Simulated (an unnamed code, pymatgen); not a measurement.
**Simulating diffraction from RbSc2P2**

Aim: the powder lines of RbSc2P2, from the structure by a short script. The structure is made up (other elements in a known structure type) and was relaxed with DFT (PBE) in that symmetry; it need not be stable.

Library: pymatgen 2026.9.24; kinematic powder X-ray diffraction, neutral independent atoms without anomalous dispersion, Lorentz-polarisation factor of an unpolarised beam without monochromator.

## Run 1: X-rays of λ = 0.2014 Å

run.py:

```python
from pymatgen.analysis.diffraction.xrd import XRDCalculator
from pymatgen.core import Lattice, Structure

s = Structure.from_spacegroup(
    "I4/mmm", Lattice.tetragonal(4.61221, 13.96497),
    ["Rb", "Sc", "P"],
    [[0, 0, 0],
     [0.5, 0, 0.25],
     [0.5, 0.5, 0.16506]], tol=1e-3)
print(s.composition.formula, "|", len(s), "sites | density %.3f g/cm^3" % s.density)
calc = XRDCalculator(wavelength=0.2014, debye_waller_factors={"Rb": 0.74, "Sc": 0.84, "P": 1.26})
pat = calc.get_pattern(s, two_theta_range=(1, 8))
print("two_theta,d_spacing,intensity,reflections")
for tt, d, i, hkls in zip(pat.x, pat.d_hkls, pat.y, pat.hkls):
    if i < 0.5:
        continue
    print(f"{tt:.3f},{d:.4f},{i:.2f}," + " ".join("(" + " ".join(map(str, h["hkl"])) + ")x%d" % h["multiplicity"] for h in hkls))
```

```console
$ python run.py
```

```text
Rb2 Sc4 P4 | 10 sites | density 2.653 g/cm^3
two_theta,d_spacing,intensity,reflections
1.653,6.9825,11.52,(0 0 2)x2
2.635,4.3795,25.72,(1 0 1)x8
3.306,3.4912,27.26,(0 0 4)x2
3.523,3.2763,100.00,(1 0 3)x8
3.539,3.2613,7.59,(1 1 0)x4
3.906,2.9549,74.48,(1 1 2)x8
4.831,2.3891,6.86,(1 0 5)x8
4.843,2.3832,2.20,(1 1 4)x8
4.959,2.3275,1.47,(0 0 6)x2
5.005,2.3061,47.96,(2 0 0)x4
5.272,2.1898,1.32,(2 0 2)x8
5.657,2.0405,8.02,(2 1 1)x16
6.000,1.9242,20.97,(2 0 4)x8
6.094,1.8945,52.28,(1 1 6)x8
6.122,1.8858,40.29,(2 1 3)x16
6.305,1.8310,2.66,(1 0 7)x8
6.614,1.7456,4.20,(0 0 8)x2
6.959,1.6592,4.90,(2 1 5)x16
7.048,1.6382,2.15,(2 0 6)x8
7.081,1.6307,16.08,(2 2 0)x4
7.557,1.5282,1.73,(3 0 1)x8
7.816,1.4774,8.91,(2 2 4)x8
7.852,1.4707,9.03,(1 0 9)x8
7.911,1.4598,8.84,(3 0 3)x8
7.918,1.4585,1.55,(3 1 0)x8
```

It took 1.4 s on 4 threads of Arm Neoverse V1, with other jobs on the host, peak memory 0.18 GiB.

25 lines are printed; the strongest is 103 at 3.52° (d = 3.276 Å).

## Run 2: X-rays of λ = 0.2014 Å

Changes to run.py:

```diff
@@ -5 +5 @@
-    "I4/mmm", Lattice.tetragonal(4.61221, 13.96497),
+    "Immm", Lattice.orthorhombic(4.59837, 4.61221, 13.96497),
```

```console
$ python run.py
```

```text
Rb2 Sc4 P4 | 10 sites | density 2.661 g/cm^3
two_theta,d_spacing,intensity,reflections
1.653,6.9825,15.52,(0 0 2)x2
2.635,4.3795,17.32,(0 1 1)x4
2.642,4.3677,17.22,(1 0 1)x4
3.306,3.4912,36.72,(0 0 4)x2
3.523,3.2763,67.35,(0 1 3)x4
3.528,3.2714,67.08,(1 0 3)x4
3.544,3.2564,10.18,(1 1 0)x4
3.911,2.9512,100.00,(1 1 2)x8
4.831,2.3891,4.62,(0 1 5)x4
4.835,2.3872,4.61,(1 0 5)x4
4.847,2.3813,2.95,(1 1 4)x8
4.959,2.3275,1.98,(0 0 6)x2
5.005,2.3061,32.30,(0 2 0)x2
5.021,2.2992,32.01,(2 0 0)x2
5.272,2.1898,0.89,(0 2 2)x4
5.286,2.1838,0.88,(2 0 2)x4
5.661,2.0393,5.39,(1 2 1)x8
5.671,2.0357,5.37,(2 1 1)x8
6.000,1.9242,14.12,(0 2 4)x4
6.012,1.9202,14.03,(2 0 4)x4
6.097,1.8936,70.30,(1 1 6)x8
6.125,1.8849,27.09,(1 2 3)x8
6.134,1.8820,26.97,(2 1 3)x8
6.305,1.8310,1.79,(0 1 7)x4
6.308,1.8302,1.79,(1 0 7)x4
6.614,1.7456,5.65,(0 0 8)x2
6.962,1.6586,3.30,(1 2 5)x8
6.970,1.6566,3.29,(2 1 5)x8
7.048,1.6382,1.45,(0 2 6)x4
7.059,1.6357,1.44,(2 0 6)x4
7.092,1.6282,21.55,(2 2 0)x4
7.557,1.5282,1.17,(0 3 1)x4
[... 8 lines left out ...]
```

Time and hardware: 1.4 s on 4 threads of Arm Neoverse V1, on a shared host, peak memory 0.18 GiB.

40 lines are printed; the strongest is 112 at 3.91° (d = 2.951 Å), with strain component xx, fractional coordinates held, strain = -0.003.

## Run 3: X-rays of λ = 0.2014 Å

Changes to run.py:

```diff
@@ -5 +5 @@
-    "Immm", Lattice.orthorhombic(4.59837, 4.61221, 13.96497),
+    "Immm", Lattice.orthorhombic(4.57531, 4.61221, 13.96497),
```

```console
$ python run.py
```

```text
Rb2 Sc4 P4 | 10 sites | density 2.675 g/cm^3
two_theta,d_spacing,intensity,reflections
1.653,6.9825,15.60,(0 0 2)x2
2.635,4.3795,17.42,(0 1 1)x4
2.654,4.3479,17.14,(1 0 1)x4
3.306,3.4912,36.93,(0 0 4)x2
3.523,3.2763,67.72,(0 1 3)x4
3.537,3.2630,66.99,(1 0 3)x4
3.553,3.2482,10.17,(1 1 0)x4
3.919,2.9451,100.00,(1 1 2)x8
4.831,2.3891,4.64,(0 1 5)x4
4.842,2.3839,4.62,(1 0 5)x4
4.854,2.3781,2.95,(1 1 4)x8
4.959,2.3275,1.99,(0 0 6)x2
5.005,2.3061,32.48,(0 2 0)x2
5.046,2.2877,31.71,(2 0 0)x2
5.272,2.1898,0.90,(0 2 2)x4
5.310,2.1740,0.87,(2 0 2)x4
5.666,2.0373,5.41,(1 2 1)x8
5.693,2.0277,5.34,(2 1 1)x8
6.000,1.9242,14.20,(0 2 4)x4
6.033,1.9135,13.96,(2 0 4)x4
6.102,1.8919,70.50,(1 1 6)x8
6.130,1.8833,27.17,(1 2 3)x8
6.155,1.8757,26.83,(2 1 3)x8
6.305,1.8310,1.80,(0 1 7)x4
6.313,1.8287,1.80,(1 0 7)x4
6.614,1.7456,5.68,(0 0 8)x2
6.966,1.6575,3.31,(1 2 5)x8
6.988,1.6523,3.28,(2 1 5)x8
7.048,1.6382,1.46,(0 2 6)x4
7.077,1.6315,1.44,(2 0 6)x4
7.110,1.6241,21.49,(2 2 0)x4
7.557,1.5282,1.17,(0 3 1)x4
[... 8 lines left out ...]
```

Run time: 1.4 s on 4 threads of Arm Neoverse V1 (shared host), peak memory 0.18 GiB.

40 lines are printed; the strongest is 112 at 3.92° (d = 2.945 Å), with strain component xx, fractional coordinates held, strain = -0.008.

## Run 4: X-rays of λ = 0.2014 Å

Changes to run.py:

```diff
@@ -5 +5 @@
-    "Immm", Lattice.orthorhombic(4.57531, 4.61221, 13.96497),
+    "Immm", Lattice.orthorhombic(4.54303, 4.61221, 13.96497),
```

```console
$ python run.py
```

```text
Rb2 Sc4 P4 | 10 sites | density 2.694 g/cm^3
two_theta,d_spacing,intensity,reflections
1.653,6.9825,15.72,(0 0 2)x2
2.635,4.3795,17.55,(0 1 1)x4
2.671,4.3202,17.04,(1 0 1)x4
3.306,3.4912,37.21,(0 0 4)x2
3.523,3.2763,68.25,(0 1 3)x4
3.550,3.2513,66.86,(1 0 3)x4
3.566,3.2366,10.15,(1 1 0)x4
3.930,2.9365,100.00,(1 1 2)x8
4.831,2.3891,4.68,(0 1 5)x4
4.851,2.3793,4.63,(1 0 5)x4
4.863,2.3735,2.95,(1 1 4)x8
4.959,2.3275,2.00,(0 0 6)x2
5.005,2.3061,32.73,(0 2 0)x2
5.082,2.2715,31.28,(2 0 0)x2
5.272,2.1898,0.90,(0 2 2)x4
5.344,2.1601,0.86,(2 0 2)x4
5.674,2.0344,5.43,(1 2 1)x8
5.725,2.0164,5.30,(2 1 1)x8
6.000,1.9242,14.31,(0 2 4)x4
6.063,1.9040,13.85,(2 0 4)x4
6.110,1.8896,70.77,(1 1 6)x8
6.138,1.8810,27.28,(1 2 3)x8
6.185,1.8667,26.64,(2 1 3)x8
6.305,1.8310,1.82,(0 1 7)x4
6.320,1.8266,1.81,(1 0 7)x4
6.614,1.7456,5.73,(0 0 8)x2
6.973,1.6559,3.33,(1 2 5)x8
7.014,1.6462,3.27,(2 1 5)x8
7.048,1.6382,1.47,(0 2 6)x4
7.103,1.6256,1.44,(2 0 6)x4
7.135,1.6183,21.40,(2 2 0)x4
7.557,1.5282,1.18,(0 3 1)x4
[... 6 lines left out ...]
```

Time and hardware: 1.4 s on 4 threads of Arm Neoverse V1, on a shared host, peak memory 0.18 GiB.

38 lines are printed; the strongest is 112 at 3.93° (d = 2.937 Å), with strain component xx, fractional coordinates held, strain = -0.015.

## Run 5: X-rays of λ = 0.2014 Å

Changes to run.py:

```diff
@@ -5 +5 @@
-    "Immm", Lattice.orthorhombic(4.54303, 4.61221, 13.96497),
+    "I4/mmm", Lattice.tetragonal(4.56609, 13.82533),
```

```console
$ python run.py
```

```text
Rb2 Sc4 P4 | 10 sites | density 2.734 g/cm^3
two_theta,d_spacing,intensity,reflections
1.669,6.9127,11.54,(0 0 2)x2
2.662,4.3357,25.85,(1 0 1)x8
3.339,3.4563,27.32,(0 0 4)x2
3.558,3.2436,100.00,(1 0 3)x8
3.575,3.2287,7.59,(1 1 0)x4
3.945,2.9254,74.51,(1 1 2)x8
4.880,2.3652,6.86,(1 0 5)x8
4.892,2.3594,2.18,(1 1 4)x8
5.010,2.3042,1.47,(0 0 6)x2
5.056,2.2830,47.81,(2 0 0)x4
5.325,2.1679,1.31,(2 0 2)x8
5.715,2.0201,8.01,(2 1 1)x16
6.060,1.9050,20.88,(2 0 4)x8
6.155,1.8756,52.01,(1 1 6)x8
6.184,1.8669,40.11,(2 1 3)x16
6.369,1.8127,2.66,(1 0 7)x8
6.681,1.7282,4.17,(0 0 8)x2
7.029,1.6426,4.89,(2 1 5)x16
7.120,1.6218,2.15,(2 0 6)x8
7.153,1.6144,15.98,(2 2 0)x4
7.633,1.5129,1.72,(3 0 1)x8
7.895,1.4627,8.84,(2 2 4)x8
7.932,1.4560,8.97,(1 0 9)x8
7.991,1.4452,8.77,(3 0 3)x8
7.998,1.4439,1.54,(3 1 0)x8
```

Time and hardware: 1.4 s on 4 threads of Arm Neoverse V1 (shared host), peak memory 0.18 GiB.

25 lines are printed; the strongest is 103 at 3.56° (d = 3.244 Å), with all axes scaled by 0.99.

**Reading.** The cell of run 1 is tetragonal, I4/mmm. All indices obey h+k+l=2n, so the lattice is body-centred (I). The space group sets no further condition on zones or rows. Absences alone leave I4, I-4, I4/m, I422, I4mm, I-4m2, I-42m and I4/mmm; intensities must choose among them.

[Logs are printed without paths, hosts, clocks, repeated set-up lines and the standing remarks that a program may print on its own settings, such as how far it seeks lower states.]

[A formula made up here can match a known compound.]
